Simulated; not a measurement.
# TiSe2 monolayer (1T): optical mode 3 Eu to Bu single part against strain, fitted and tested on a withheld row

System: TiSe2 monolayer (1T), 1 Ti and 2 Se in the cell. From the study “TiSe2 monolayer (1T) under uniaxial strain along a, the zigzag direction, with the width clamped”.

Method: DFT PBEsol, scalar-relativistic, plane waves, PAW; PAW set soft_1. Settings shared by all rows: cutoff 420 eV, 15×15×1 k-mesh. The width is clamped, so the contraction across the strain that a free sheet shows is left out. These are harmonic frequencies at zero temperature: anharmonic shifts, linewidths and thermal expansion are left out. The starting cell was built on a prototype and not taken from a measurement. The PAW files were made for PBE; the program adapts parts of them to the functional of the run, but their partial waves stay those of PBE, an approximation that was not tested in this session. Only the zone centre was solved, so an instability at another wavevector cannot show here.

Optical modes are counted from below at rest and tracked from member to member by their patterns, and modes that stay within 0.3 cm⁻¹ of each other stand once; the cell is clamped and the atoms are relaxed; all runs use 15×15×1 k points and Methfessel-Paxton smearing of 0.2 eV.

The table, with one value held back:

```
strain (%)  optical mode 3 Eu to Bu single part (cm⁻¹)
        -3                                      167.81
        -2                                           ?
        -1                                      149.29
         0                                      141.57
         1                                      135.09
         2                                      129.69
         3                                      125.98
         4                                      124.10
         5                                      122.92
```

What optical mode 3 Eu to Bu single part should the row at strain = -2 % hold? Fit a suitable law to the other rows.

**Law.** A mode that keeps its pattern shifts smoothly with strain, linearly at first; a cubic holds the slope and its change. In symbols, ω = c0 + c1 x + c2 x² + c3 x³, x in %, with optical mode 3 Eu to Bu single part in cm⁻¹.

**Fit.** Least squares on 8 rows gives c0 = 141.544, c1 = -7.1033, c2 = 0.60136 and c3 = 0.015981.

```
strain (%)  computed      fit  computed − fit
        -3    167.81  167.835          -0.025
        -1    149.29  149.233           0.057
         0    141.57  141.544           0.026
         1    135.09  135.058           0.032
         2    129.69  129.871          -0.181
         3    125.98  126.078          -0.098
         4    124.10  123.775           0.325
         5    122.92  123.059          -0.139
```

At zero strain the mode shifts by -7.1 cm⁻¹, or -5.02 %, for each percent of strain.

**Prediction.** At strain = -2 % the law predicts 158.028 cm⁻¹. The computed value is 158.29 cm⁻¹, 0.262 above the prediction (0.2 % of it). The row lies between fitted rows, so this is an interpolation. The miss is 1.8 times the rms residual of the fit, 0.147.

Wall times in the study that this comes from, which may hold more runs than are used here (PBEsol, TiSe2, 3 atoms, k-mesh 15×15×1, cutoff 420 eV), all on 4 threads of Arm Neoverse N1, shared host:

| run | runs | wall time |
| --- | --- | --- |
| cell relaxation | 2 | 36 to 37 s each |
| DFPT phonons | 9 | 3.6 to 5.8 min each |
| relaxation of atoms | 8 | 57 to 74 s each |

[Logs are printed without paths, hosts, clocks, repeated set-up lines and the standing remarks that a program may print on its own settings, such as how far it seeks lower states.]

[Hosts, paths, dates, database ids (printed as entryN), source tags and the programs' standing remarks are cut or masked in the printed files.]
